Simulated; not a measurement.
Planning a run of the program on CrI2 (1T sheet). The input:

```yaml
crystal:
  lattice:
    - [4.032, 0.0, 0.0]
    - [-2.016, 3.4918144281, 0.0]
    - [0.0, 0.0, 19.3913961727]
  atoms:
    - { symbol: Cr, position: [0.0, 0.0, 0.5] }
    - { symbol: I, position: [0.3333333333, 0.6666666667, 0.5874458998] }
    - { symbol: I, position: [0.6666666667, 0.3333333333, 0.4125541002] }
  periodic: [true, true, false]
kpoints:
  mp_grid: { grid: [6, 6, 1] }
hamiltonian:
  xc: pbe
scf:
  occupations: { method: fermi_dirac, width: 0.02 }
relax:
  f_tol: 0.01
  max_steps: 80
  cell: {}
output:
  write_density: true
  write_potential: true
  elf: true
  volumetric_format: npy
```

```sh
dft run input.yaml --threads 4 --pin off --max-ram 14745MiB --backend cpu --events-out ev --progress --plain --runs-dir out
```

Question: How long will it take on 4 threads of Arm Neoverse V1, shared host, and how much memory?

It took 15 s; on shared hardware allow 7.6 s to 31 s. Peak host memory was 0.76 GiB. The sizes that set the cost: 7615 plane waves a state, 7 irreducible k points and 73 SCF cycles.

[Paths, hosts, dates, memory and timing lines, banners, echoed tables and standing remarks are left out of the program output.]

[Logs are printed without paths, hosts, clocks, repeated set-up lines and the standing remarks that a program may print on its own settings, such as how far it seeks lower states.]

[Runs of the session that timed out or met a known fault of the program may be left out.]

[Hosts, paths, dates, database ids (printed as entryN), source tags and the programs' standing remarks are cut or masked in the printed files.]
